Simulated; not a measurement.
## Dielectric response of BaF2 (110) films

How well do thin fluorite BaF2 (110) films screen a perpendicular field?

Method: plane-wave DFT, PBE, built-in PAW (set soft_1); PAW set soft_1, in the first sound run; inputs show where later runs differ.

### Step 1. Starting point

The cell holds 12 atoms: 4 Ba and 8 F. Its edges and angles: a = 4.384 Å, b = 6.200 Å, c = 24.576 Å, α = 90.0°, β = 90.0°, γ = 90.0°. It derives from BaF2 (fluorite BaF2). Vacuum lies along c.

### Step 2. Relaxation, 12 atoms, units 4

The structure is relaxed first, because levels and dipoles at a surface follow the positions of the outer atoms.

input.yaml reads:

```yaml
crystal:
  lattice:
    - [4.38406204, 0.0, 0.0]
    - [0.0, 6.2, 0.0]
    - [0.0, 0.0, 24.576093065]
  atoms:
    - { symbol: Ba, position: [0.5, 0.5, 0.3662095507] }
    - { symbol: F, position: [0.0, 0.75, 0.3662095507] }
    - { symbol: F, position: [0.0, 0.25, 0.3662095507] }
    - { symbol: Ba, position: [0.0, 0.0, 0.4554031836] }
    - { symbol: F, position: [0.5, 0.25, 0.4554031836] }
    - { symbol: F, position: [0.5, 0.75, 0.4554031836] }
    - { symbol: Ba, position: [0.5, 0.5, 0.5445968164] }
    - { symbol: F, position: [0.0, 0.75, 0.5445968164] }
    - { symbol: F, position: [0.0, 0.25, 0.5445968164] }
    - { symbol: Ba, position: [0.0, 0.0, 0.6337904493] }
    - { symbol: F, position: [0.5, 0.25, 0.6337904493] }
    - { symbol: F, position: [0.5, 0.75, 0.6337904493] }
kpoints:
  mp_grid: { grid: [6, 4, 1] }
hamiltonian:
  xc: pbe
  pseudopotentials: { kind: paw, paw: { folder: soft_1 } }
scf:
  occupations: { method: fixed }
  convergence: { dr2_threshold: 1.0e-09 }
efield:
  axis: 3
  dipole_correction: true
  ramp_position: 0.97
  ramp_width: 0.06
relax:
  f_tol: 0.003
  max_steps: 100
output:
  eigenvalues: true
  write_potential: true
  write_density: true
  volumetric_format: npy
```

Command:

```console
> dft run input.yaml --threads 4 --pin off --max-ram 8192MiB --backend cpu --events-out ev --progress --plain --runs-dir out
```

Numbers of over 12 decimals in the logs are rounded to 6 here.

Output:

```text
Engine: dft, aarch64-unknown-linux-gnu
Pseudopotentials: kind: paw
Pseudopotential: Ba, paw, valence charge 10, recommended cutoff 420 eV (normal), soft_1/Ba.paw
Pseudopotential: F, paw, valence charge 7, recommended cutoff 420 eV (normal), soft_1/F.paw
Functional definition: PBE
  parameter kappa = 0.804
  parameter beta = 0.066725
  exchange = pbe_x(kappa = kappa, mu = beta*pi^2/3)
  correlation = pbe_c(beta = beta)
Crystal: 12 atoms, lattice volume = 668.007 Å³
Basis set: ecut = 420 eV, 13069 PW (Γ), exchange–correlation on 60×90×360 points (8 copies of the dense FFT grid, shifted against one another)
Bands: 60, of which v1, the nominal top of the filled ones, is band 48 counted from 1 (47 counted from 0)
Symmetry: 4 space group operations
k-points: 12 of 24
Non-local potential: Ba, projectors of the file, l = 0: 3, l = 1: 2, l = 2: 2, l = 3: 2
Non-local potential: F, projectors of the file, l = 0: 2, l = 1: 2, l = 2: 1
PAW form: soft (Blöchl's): semilocal exchange-correlation on the pseudo side does not see the compensation charge
PAW one-centre angular grid: Ba, 194 points (default); XC on 64 Gauss nodes
PAW one-centre angular grid: F, 110 points (default); XC on 64 Gauss nodes
Initial density: superposition of atomic densities (neutral atoms: chi_scale 0, normalization atom)
Initial wavefunctions: pseudopotential atomic-orbital guess
Functional: x = pbe(κ = 0.804, μ = 0.219515), c = pbe(β = 0.066725)
SCF iter   1: F=—  HF=-30297.716099 eV  |F-HF|=—  |Δ(HF+E_count)|=         —  Δρ=6.17e-2  dr2=2.86e1  ethr=3.10e-3  p=0.000 e·Å  D=1.18e-14 V/Å  ΔV_dip=-0.00 eV  dr2_dipole=2.58e-11  V_vac-E_F(+/−)=13.44/13.44 eV  ⟨swp⟩=5.9  Hψ=2687  notcnv=0  defer=117
efield: sawtooth ramp at fractional position 0.9700 (set: `efield.ramp_position`, or a place that a band, a saddle search or an elastic batch's reference lends), width 0.0600; the density the first Hamiltonian is built on has a dipole p = 0.000 e·Å; the dipole correction subtracts the counter field D = 1.18e-14 V/Å, which shifts the + side's vacuum level by -0.00 eV against the − side's; the planar-averaged density in the ramp window peaks in size at 7.4e-8 e/Å³
preconditioner: auto → Resta (q_TF=auto, 1.975 Å⁻¹)  ε∞=1.6  [insulator: Δε(μ)=8.527 eV  Ē_g=17.608 eV  n_scr=90 (ndim 8)  ℏωp=14.0 eV  f_vac=0.555  ε∞_Penn≈1.6  vacuum switching on, ρ_ref=2.2e-2 e/Å³]
SCF iter   2: F=—  HF=-30289.756532 eV  |F-HF|=—  |Δ(HF+E_count)|=    7.96e0  Δρ=3.91e-2  dr2=4.50e0  ethr=3.10e-3  p=-0.000 e·Å  D=-6.71e-6 V/Å  ΔV_dip=0.00 eV  dr2_dipole=4.01e-10  V_vac-E_F(+/−)=7.32/7.32 eV  ⟨swp⟩=3.8  Hψ=1822  notcnv=0  defer=108  κ⁻¹=1.0e0(r=1)
SCF iter   3: F=—  HF=-30288.750982 eV  |F-HF|=—  |Δ(HF+E_count)|=    1.01e0  Δρ=8.11e-3  dr2=7.07e-1  ethr=3.10e-3  p=-0.000 e·Å  D=-5.03e-6 V/Å  ΔV_dip=0.00 eV  dr2_dipole=7.54e-10  V_vac-E_F(+/−)=7.52/7.52 eV  ⟨swp⟩=2.3  Hψ=1422  notcnv=0  defer=84
density mixer auto → msr1: gapped (density of states about μ 0.00 of a free-electron gas's, 90 screened modes)
SCF iter   4: F=—  HF=-30288.685084 eV  |F-HF|=—  |Δ(HF+E_count)|=   6.59e-2  Δρ=2.74e-3  dr2=4.39e-2  ethr=7.37e-4  p=0.000 e·Å  D=5.05e-6 V/Å  ΔV_dip=-0.00 eV  dr2_dipole=7.23e-10  V_vac-E_F(+/−)=5.75/5.75 eV  ⟨swp⟩=3.3  Hψ=1264  notcnv=0  defer=116
SCF iter   5: F=—  HF=-30288.679327 eV  |F-HF|=—  |Δ(HF+E_count)|=   5.76e-3  Δρ=1.16e-3  dr2=5.38e-3  ethr=4.57e-5  p=-0.000 e·Å  D=-2.66e-6 V/Å  ΔV_dip=0.00 eV  dr2_dipole=1.04e-10  V_vac-E_F(+/−)=6.00/6.00 eV  ⟨swp⟩=4.1  Hψ=1229  notcnv=0  defer=120
SCF iter   6: F=—  HF=-30288.679361 eV  |F-HF|=—  |Δ(HF+E_count)|=   3.44e-5  Δρ=4.25e-4  dr2=7.97e-4  ethr=5.61e-6  p=-0.000 e·Å  D=-1.46e-6 V/Å  ΔV_dip=0.00 eV  dr2_dipole=2.55e-11  V_vac-E_F(+/−)=5.98/5.98 eV  ⟨swp⟩=3.2  Hψ=1024  notcnv=0  defer=120
SCF iter   7: F=—  HF=-30288.679620 eV  |F-HF|=—  |Δ(HF+E_count)|=   2.58e-4  Δρ=1.15e-4  dr2=1.04e-4  ethr=8.30e-7  p=0.000 e·Å  D=8.82e-7 V/Å  ΔV_dip=-0.00 eV  dr2_dipole=1.13e-11  V_vac-E_F(+/−)=5.96/5.96 eV  ⟨swp⟩=2.8  Hψ=1263  notcnv=0  defer=120
SCF iter   8: F=—  HF=-30288.679614 eV  |F-HF|=—  |Δ(HF+E_count)|=   5.90e-6  Δρ=1.34e-5  dr2=9.22e-7  ethr=1.08e-7  p=-0.000 e·Å  D=-3.39e-7 V/Å  ΔV_dip=0.00 eV  dr2_dipole=2.18e-12  V_vac-E_F(+/−)=5.97/5.97 eV  ⟨swp⟩=2.8  Hψ=1018  notcnv=0  defer=120
SCF iter   9: F=—  HF=-30288.679516 eV  |F-HF|=—  |Δ(HF+E_count)|=   9.73e-5  Δρ=2.75e-6  dr2=4.86e-8  ethr=9.61e-10  p=0.000 e·Å  D=3.16e-7 V/Å  ΔV_dip=-0.00 eV  dr2_dipole=2.00e-12  V_vac-E_F(+/−)=5.97/5.97 eV  ⟨swp⟩=2.0  Hψ=1209  notcnv=0  defer=112
SCF iter  10: F=—  HF=-30288.679516 eV  |F-HF|=—  |Δ(HF+E_count)|=   3.65e-8  Δρ=4.82e-7  dr2=1.14e-9  ethr=5.06e-11  p=-0.000 e·Å  D=-1.76e-7 V/Å  ΔV_dip=0.00 eV  dr2_dipole=7.20e-13  V_vac-E_F(+/−)=5.97/5.97 eV  ⟨swp⟩=2.0  Hψ=1056  notcnv=0  defer=112
SCF iter  11: F=-30288.679516 eV  HF=-30288.679516 eV  |F-HF|=2.29e-10  |Δ(HF+E_count)|=   1.37e-9  Δρ=2.45e-7  dr2=2.67e-10  ethr=1.04e-12  p=0.000 e·Å  D=1.37e-7 V/Å  ΔV_dip=-0.00 eV  dr2_dipole=6.62e-13  V_vac-E_F(+/−)=5.97/5.97 eV  ⟨swp⟩=22.7  Hψ=5933  notcnv=0
SCF 1 converged in 11 iterations: F = -30288.679516 eV  dr2 = 2.67e-10
  greatest PAW one-centre occupation: 0.955 electrons in one spin orbital (limit 2), on the Ba atom at site 3 (counted from 0), in its partial waves of l = 0
relax step   1: F+E_penalty+E_count = -30288.67951649 eV  Δ(F+E_penalty+E_count) = +0.000e0 eV  max|allowed force component| = 6.450e-1 eV/Å  Δτ_max = 0.0000 Å  (11 SCF iters, accepted)
Initial density: handed on by an earlier stage of this run
Initial wavefunctions: those handed on with the density
iter 1 solved again at ethr=9.54e-4 eV; its pass at ethr=3.10e-3 eV (dr2=9.15e-1 eV) is discarded
SCF iter   1: F=—  HF=-30289.074714 eV  |F-HF|=—  |Δ(HF+E_count)|=         —  Δρ=7.13e-3  dr2=9.18e-1  ethr=9.54e-4  p=0.000 e·Å  D=1.37e-7 V/Å  ΔV_dip=-0.00 eV  dr2_dipole=9.77e-12  V_vac-E_F(+/−)=6.24/6.24 eV  ⟨swp⟩=1.0  Hψ=2886  notcnv=0  defer=79
efield: sawtooth ramp at fractional position 0.9700 (set: `efield.ramp_position`, or a place that a band, a saddle search or an elastic batch's reference lends), width 0.0600; the density the first Hamiltonian is built on has a dipole p = 0.000 e·Å; the dipole correction subtracts the counter field D = 1.37e-7 V/Å, which shifts the + side's vacuum level by -0.00 eV against the − side's; the planar-averaged density in the ramp window peaks in size at 1.0e-7 e/Å³
[...]
SCF iter   9: F=-30288.915547 eV  HF=-30288.915547 eV  |F-HF|=5.57e-10  |Δ(HF+E_count)|=  8.15e-10  Δρ=4.06e-7  dr2=4.48e-10  ethr=1.04e-12  p=-0.000 e·Å  D=-8.90e-9 V/Å  ΔV_dip=0.00 eV  dr2_dipole=1.51e-15  V_vac-E_F(+/−)=6.50/6.50 eV  ⟨swp⟩=20.1  Hψ=5466  notcnv=0
SCF 3 converged in 9 iterations: F = -30288.915547 eV  dr2 = 4.48e-10
  greatest PAW one-centre occupation: 0.955 electrons in one spin orbital (limit 2), on the Ba atom at site 6 (counted from 0), in its partial waves of l = 0
relax step   3: F+E_penalty+E_count = -30288.91554680 eV  Δ(F+E_penalty+E_count) = -2.084e-1 eV  max|allowed force component| = 9.692e-2 eV/Å  Δτ_max = 0.0944 Å  (9 SCF iters, accepted)
[...]
relax step   4: F+E_penalty+E_count = -30288.91858305 eV  Δ(F+E_penalty+E_count) = -3.036e-3 eV  max|allowed force component| = 6.489e-2 eV/Å  Δτ_max = 0.0321 Å  (8 SCF iters, accepted)
[...]
relax step   5: F+E_penalty+E_count = -30288.92178390 eV  Δ(F+E_penalty+E_count) = -3.201e-3 eV  max|allowed force component| = 1.024e-2 eV/Å  Δτ_max = 0.0208 Å  (8 SCF iters, accepted)
SCF iter   1: F=—  HF=-30288.921950 eV  |F-HF|=—  |Δ(HF+E_count)|=         —  Δρ=8.03e-5  dr2=7.00e-5  ethr=1.09e-6  p=0.000 e·Å  D=3.41e-8 V/Å  ΔV_dip=-0.00 eV  dr2_dipole=5.36e-14  V_vac-E_F(+/−)=6.46/6.46 eV  ⟨swp⟩=3.0  Hψ=1259  notcnv=0  defer=120
efield: sawtooth ramp at fractional position 0.9700 (set: `efield.ramp_position`, or a place that a band, a saddle search or an elastic batch's reference lends), width 0.0600; the density the first Hamiltonian is built on has a dipole p = 0.000 e·Å; the dipole correction subtracts the counter field D = 3.41e-8 V/Å, which shifts the + side's vacuum level by -0.00 eV against the − side's; the planar-averaged density in the ramp window peaks in size at 3.5e-8 e/Å³
preconditioner: auto → Resta (q_TF=auto, 1.975 Å⁻¹)  ε∞=1.9  [insulator: Δε(μ)=5.600 eV  Ē_g=13.938 eV  n_scr=90 (ndim 8)  ℏωp=13.5 eV  f_vac=0.637  ε∞_Penn≈1.9  vacuum switching on, ρ_ref=1.4e-2 e/Å³]
SCF iter   2: F=—  HF=-30288.921934 eV  |F-HF|=—  |Δ(HF+E_count)|=   1.57e-5  Δρ=3.64e-5  dr2=1.29e-5  ethr=7.29e-8  p=-0.000 e·Å  D=-1.09e-8 V/Å  ΔV_dip=0.00 eV  dr2_dipole=4.82e-16  V_vac-E_F(+/−)=6.46/6.46 eV  ⟨swp⟩=2.8  Hψ=1146  notcnv=0  defer=112  κ⁻¹=1.0e0(r=1)
density mixer auto → broyden: gapped, where msr1 would fit the directions that read negative (density of states about μ 0.00 of a free-electron gas's, 90 screened modes)
SCF iter   3: F=—  HF=-30288.921939 eV  |F-HF|=—  |Δ(HF+E_count)|=   4.59e-6  Δρ=1.10e-5  dr2=5.80e-7  ethr=1.34e-8  p=0.000 e·Å  D=4.67e-9 V/Å  ΔV_dip=-0.00 eV  dr2_dipole=9.17e-15  V_vac-E_F(+/−)=6.46/6.46 eV  ⟨swp⟩=2.0  Hψ=955  notcnv=0  defer=69  κ⁻¹=2.0e-2(r=2)
SCF iter   4: F=—  HF=-30288.921832 eV  |F-HF|=—  |Δ(HF+E_count)|=   1.07e-4  Δρ=4.22e-6  dr2=7.81e-8  ethr=6.04e-10  p=0.000 e·Å  D=3.41e-8 V/Å  ΔV_dip=-0.00 eV  dr2_dipole=2.66e-14  V_vac-E_F(+/−)=6.46/6.46 eV  ⟨swp⟩=2.3  Hψ=995  notcnv=0  defer=67  κ⁻¹=8.3e-3(r=3)
SCF iter   5: F=—  HF=-30288.921833 eV  |F-HF|=—  |Δ(HF+E_count)|=   1.76e-8  Δρ=1.13e-6  dr2=6.95e-9  ethr=8.13e-11  p=0.000 e·Å  D=4.93e-9 V/Å  ΔV_dip=-0.00 eV  dr2_dipole=3.31e-15  V_vac-E_F(+/−)=6.46/6.46 eV  ⟨swp⟩=2.2  Hψ=1093  notcnv=0  defer=67  κ⁻¹=6.3e-4(r=4)
SCF iter   6: F=-30288.921833 eV  HF=-30288.921833 eV  |F-HF|=4.37e-10  |Δ(HF+E_count)|=   3.24e-9  Δρ=3.36e-7  dr2=3.70e-10  ethr=1.04e-12  p=-0.000 e·Å  D=-1.43e-8 V/Å  ΔV_dip=0.00 eV  dr2_dipole=2.63e-16  V_vac-E_F(+/−)=6.46/6.46 eV  ⟨swp⟩=12.8  Hψ=4677  notcnv=0
SCF 6 converged in 6 iterations: F = -30288.921833 eV  dr2 = 3.70e-10
relax step   6: F+E_penalty+E_count = -30288.92183251 eV  Δ(F+E_penalty+E_count) = -4.860e-5 eV  max|allowed force component| = 1.189e-3 eV/Å  Δτ_max = 0.0025 Å  (6 SCF iters, accepted)
WARN: The output density's exchange-correlation potential varies sharply where the density is thin. Do not read a vacuum level from v_tot or v_xc, or from such a field of the output density. On a cell that repeats whose density bears no net charge and no dipole along the vacuum's axis use v_es (v_loc + v_h of the components); under efield.dipole_correction with no amplitude use v_es + v_field, which holds any externa [...]
SCF converged after 6 iterations
Stability not checked: this state was not tested for a lower state beside it, because the mixer in use, unlike msr1, does not test its closes by its own steps (another_mixer; see scf.mixing.algorithm and scf.lower_state_search)
Free energy (F): -30288.921833 eV
Harris-Foulkes:  -30288.921833 eV  (|F-HF|=4.37e-10)
Internal energy: -30288.921833 eV  (E = F + TS)
E sigma→0 (E₀):  -30288.921833 eV
Fermi energy:    -2.926931 eV
Dipole field:    D = -0.000000 V/Å  (p = -0.000000 e·Å, saw-weighted, corrected)
Work function:   Φ+ = 6.4610 eV   Φ− = 6.4610 eV
Levels:          The Fermi level and band energies are counted from a zero that moves with the ramp; work functions are not
--- Per-component energies (eV) ---
  E_band       = -1022.040403
  E_kinetic    = 2222.783974
  E_local      = -60318.095155  (includes V_loc(G=0)·N_el)
  E_nonlocal   = 1068.829684
  E_hartree    = 29031.849327
  E_xc         = -1415.476560
  E_vxc        = -1310.626273  (∫ρ·V_xc dr)
  E_paw        = -22419.398238  (= ΣΔE_a)
  E_vpaw       = -748.637169  (= ΣTr[D̂ρ^β])
  E_aug_tail   = 0.005573  (compensation charges beyond the density's cutoff)
  E_efield     = 0.000000  (sawtooth field / dipole correction)
  E_vefield    = -0.000000  (∫n·V_field dr)
  E_ewald      = 21540.579563
  E_smearing   = -0.000000  (= −TS)
  E_closure    = 0.000000  (closes the sum)
  Σ components = -30288.921833   (vs F -30288.921833, Δ=0.00e0)
--- Forces (eV/Å), atoms counted from 1 ---
  atom   1  Ba     0.00000000     0.00000000     0.00117318
  atom   2  F      0.00000000     0.00004684    -0.00031568
  atom   3  F      0.00000000    -0.00004684    -0.00031568
  atom   4  Ba     0.00000000     0.00000000     0.00118939
  atom   5  F      0.00000000    -0.00026730    -0.00094810
  atom   6  F      0.00000000     0.00026730    -0.00094810
  atom   7  Ba     0.00000000    -0.00000000    -0.00118911
  atom   8  F      0.00000000    -0.00026729     0.00094782
  atom   9  F      0.00000000     0.00026729     0.00094782
  atom  10  Ba     0.00000000    -0.00000000    -0.00117290
  atom  11  F      0.00000000     0.00004671     0.00031562
  atom  12  F      0.00000000    -0.00004671     0.00031562
  max |Σ_I F_I| component: 1.10e-7 eV/Å
--- Band table (eV; the first three rows and the last of 12) ---
  k-point 0: bands = [... 44 lower, -3.1125, -3.1069, -2.9383, -2.9269, 2.6830, 2.8152, 3.6739, 4.0730, ... 8 higher]
  k-point 1: bands = [... 44 lower, -3.0745, -3.0715, -3.0433, -3.0399, 2.9520, 3.0361, 3.9502, 4.2244, ... 8 higher]
  k-point 2: bands = [... 44 lower, -3.1301, -3.1301, -3.0412, -3.0412, 3.4387, 3.4387, 3.9401, 3.9401, ... 8 higher]
  k-point 11: bands = [... 44 lower, -3.2003, -3.2003, -3.1877, -3.1877, 4.3507, 4.3507, 4.6405, 4.6405, ... 8 higher]
--- Relaxed structure (6 steps of the walk, 6 accepted, 0 SCFs on fresh bases) ---
  F+E_penalty+E_count = -30288.92183251 eV   max|allowed force component| = 1.189e-3 eV/Å
  atoms:
    - { symbol: Ba, position: [0.5, 0.500000, 0.371368] }
    - { symbol: F, position: [0, 0.733997, 0.366817] }
    - { symbol: F, position: [0, 0.266003, 0.366817] }
    - { symbol: Ba, position: [0, -8.355374694428848e-19, 0.450546] }
    - { symbol: F, position: [0.5, 0.252576, 0.455677] }
    - { symbol: F, position: [0.5, 0.747424, 0.455677] }
    - { symbol: Ba, position: [0.5, 0.500000, 0.549454] }
    - { symbol: F, position: [0, 0.752576, 0.544323] }
    - { symbol: F, position: [0, 0.247424, 0.544323] }
    - { symbol: Ba, position: [0, -9.018174967067717e-19, 0.628632] }
    - { symbol: F, position: [0.5, 0.233997, 0.633183] }
    - { symbol: F, position: [0.5, 0.766003, 0.633183] }
```

Elapsed: 89 s, on 4 threads of Arm Neoverse V1, shared host; peak memory 1.3 GiB; 5.8 min of CPU time.

Step by step:

| step | energy less that of the first step (eV) | largest force component (eV/Å) |
| --- | --- | --- |
| 1 | 0.0000 | 0.6450 |
| 2 | -0.0276 | 0.8300 |
| 3 | -0.2360 | 0.0969 |
| 4 | -0.2391 | 0.0649 |
| 5 | -0.2423 | 0.0102 |
| 6 | -0.2423 | 0.0012 |

Forces are held to the 4 operations that the run works with; a distortion that breaks them can't arise in this run.

The atoms that moved most (Å):

| atom | dx | dy | dz | length |
| --- | --- | --- | --- | --- |
| Ba10 | 0.000 | 0.000 | -0.127 | 0.127 |
| Ba1 | 0.000 | 0.000 | 0.127 | 0.127 |
| Ba4 | 0.000 | 0.000 | -0.119 | 0.119 |
| Ba7 | 0.000 | 0.000 | 0.119 | 0.119 |
| F2 | 0.000 | -0.099 | 0.015 | 0.100 |
| F3 | 0.000 | 0.099 | 0.015 | 0.100 |
| F11 | 0.000 | -0.099 | -0.015 | 0.100 |
| F12 | 0.000 | 0.099 | -0.015 | 0.100 |

This step gave:

```
gap on the k-mesh             : 5.610 eV
dipole along the normal       : -8.84e-9 e·Å
ionisation energy, upper face : 6.461 eV
electron affinity, upper face : 0.8510 eV
```

Running mean over 2.192 Å of the planar mean; the ramp of the sawtooth is left out. Electron's electrostatic potential energy less the highest filled level against z:

| z (Å) | electron's electrostatic potential energy less the highest filled level (eV) |
| --- | --- |
| 3.5 | 6.46 |
| 4.0 | 6.46 |
| 4.5 | 6.46 |
| 5.0 | 6.46 |
| 5.5 | 6.46 |
| 6.0 | 6.46 |
| 6.5 | 6.43 |
| 7.0 | 6.30 |
| 7.5 | 5.52 |
| 8.0 | 3.34 |
| 8.5 | 1.22 |
| 9.0 | 0.188 |
| 9.5 | -0.504 |
| 10.0 | -0.944 |
| 10.5 | -0.835 |
| 11.0 | -0.349 |
| 11.5 | 0.148 |
| 12.0 | 0.577 |
| 12.5 | 0.611 |
| 13.0 | 0.227 |
| 13.5 | -0.273 |
| 14.0 | -0.772 |
| 14.5 | -0.966 |
| 15.0 | -0.599 |
| 15.5 | 0.0776 |
| 16.0 | 1.00 |
| 16.5 | 2.96 |
| 17.0 | 5.25 |
| 17.5 | 6.25 |
| 18.0 | 6.42 |
| 18.5 | 6.45 |
| 19.0 | 6.46 |
| 19.5 | 6.46 |
| 20.0 | 6.46 |
| 20.5 | 6.46 |
| 21.0 | 6.46 |
| 21.5 | 6.46 |

The relaxation took 6 steps and lowered the energy by 0.24 eV; the largest force on the free atoms ends at 0.0012 eV/Å.

The gap is 5.61 eV, with the valence edge 6.46 eV and the conduction edge 0.85 eV under the upper vacuum level.

### Step 3. Atoms held, 12 atoms, units 4, field 0.05 V/Å

A sawtooth potential applies the field, turning back in the middle of the vacuum. With the dipole correction the typed value is the field outside the slab. The induced dipole is small, so the SCF threshold is tight.

input.yaml reads:

```yaml
crystal:
  lattice:
    - [4.38406204, 0.0, 0.0]
    - [0.0, 6.2, 0.0]
    - [0.0, 0.0, 24.576093065]
  atoms:
    - { symbol: Ba, position: [0.5, 0.5, 0.3713676118] }
    - { symbol: F, position: [0.0, 0.7339969188, 0.3668169458] }
    - { symbol: F, position: [0.0, 0.2660030812, 0.3668169458] }
    - { symbol: Ba, position: [0.0, 0.0, 0.4505463401] }
    - { symbol: F, position: [0.5, 0.2525757445, 0.4556773022] }
    - { symbol: F, position: [0.5, 0.7474242555, 0.4556773022] }
    - { symbol: Ba, position: [0.5, 0.5, 0.5494536595] }
    - { symbol: F, position: [0.0, 0.7525757451, 0.5443226994] }
    - { symbol: F, position: [0.0, 0.2474242549, 0.5443226994] }
    - { symbol: Ba, position: [0.0, 0.0, 0.6286323876] }
    - { symbol: F, position: [0.5, 0.2339969217, 0.6331830531] }
    - { symbol: F, position: [0.5, 0.7660030783, 0.6331830531] }
kpoints:
  mp_grid: { grid: [6, 4, 1] }
hamiltonian:
  xc: pbe
  pseudopotentials: { kind: paw, paw: { folder: soft_1 } }
scf:
  occupations: { method: fixed }
  convergence: { dr2_threshold: 1.0e-10 }
efield:
  axis: 3
  dipole_correction: true
  ramp_position: 0.97
  ramp_width: 0.06
  amplitude: 0.05
output:
  write_potential: true
  write_density: true
  volumetric_format: npy
```

Output:

```text
[...]
Crystal: 12 atoms, lattice volume = 668.007 Å³
Basis set: ecut = 420 eV, 13069 PW (Γ)
Bands: 60, of which v1, the nominal top of the filled ones, is band 48 counted from 1 (47 counted from 0)
Symmetry: 4 space group operations
k-points: 12 of 24
[...]
SCF iter   1: F=—  HF=-30297.778967 eV  |F-HF|=—  |Δ(HF+E_count)|=         —  Δρ=6.17e-2  dr2=2.81e1  ethr=3.10e-3  p=0.072 e·Å  D=1.96e-2 V/Å  ΔV_dip=-0.48 eV  dr2_dipole=6.33e-4  V_vac-E_F(+/−)=13.87/13.23 eV  ⟨swp⟩=5.9  Hψ=2688  notcnv=0  defer=115
[...]
SCF iter  12: F=-30288.922870 eV  HF=-30288.922870 eV  |F-HF|=7.28e-11  |Δ(HF+E_count)|=   1.02e-9  Δρ=1.65e-7  dr2=6.95e-11  ethr=1.00e-12  p=0.040 e·Å  D=1.08e-2 V/Å  ΔV_dip=-0.26 eV  dr2_dipole=1.83e-14  V_vac-E_F(+/−)=6.81/5.95 eV  ⟨swp⟩=18.8  Hψ=4176  notcnv=0
SCF 1 converged in 12 iterations: F = -30288.922870 eV  dr2 = 6.95e-11
[...]
SCF converged after 12 iterations
[...]
Free energy (F): -30288.922870 eV
[...]
Internal energy: -30288.922870 eV  (E = F + TS)
E sigma→0 (E₀):  -30288.922870 eV
Fermi energy:    -2.865003 eV
Dipole field:    D = 0.010769 V/Å  (p = 0.039756 e·Å, saw-weighted, corrected)
Work function:   not extracted (applied field tilts the vacuum); planar V_es + V_field profile in the machine report
[...]
--- Band table (eV; the first three rows and the last of 12) ---
  k-point 0: bands = [... 44 lower, -3.1574, -3.0432, -2.9989, -2.8658, 2.5849, 2.9070, 3.5828, 4.0589, ... 8 higher]
  k-point 1: bands = [... 44 lower, -3.1392, -3.1040, -3.0067, -2.9776, 2.8341, 3.1492, 3.8523, 4.1793, ... 8 higher]
  k-point 2: bands = [... 44 lower, -3.1844, -3.1074, -3.0743, -2.9750, 3.2891, 3.5854, 3.7851, 4.0891, ... 8 higher]
  k-point 11: bands = [... 44 lower, -3.2148, -3.1935, -3.1450, -3.1211, 4.3313, 4.3451, 4.5177, 4.7364, ... 8 higher]
```

Wall time 20 s (4 threads); peak memory 1.3 GiB.

Numbers from this step:

* gap on the k-mesh: 5.450 eV
* dipole along the normal: 0.03976 e·Å

The dipole is 0.0398 e·Å, and the gap on the mesh 5.450 eV.

[end of part 1 of 4]

[Logs are printed without paths, hosts, clocks, repeated set-up lines and the standing remarks that a program may print on its own settings, such as how far it seeks lower states.]

[Hosts, paths, dates, database ids (printed as entryN), source tags and the programs' standing remarks are cut or masked in the printed files.]

[Maps of the electrostatic potential energy from the program leave out the sawtooth potential of an applied field or a dipole correction, so their vacuum need not be flat; planar profiles and work functions include it.]
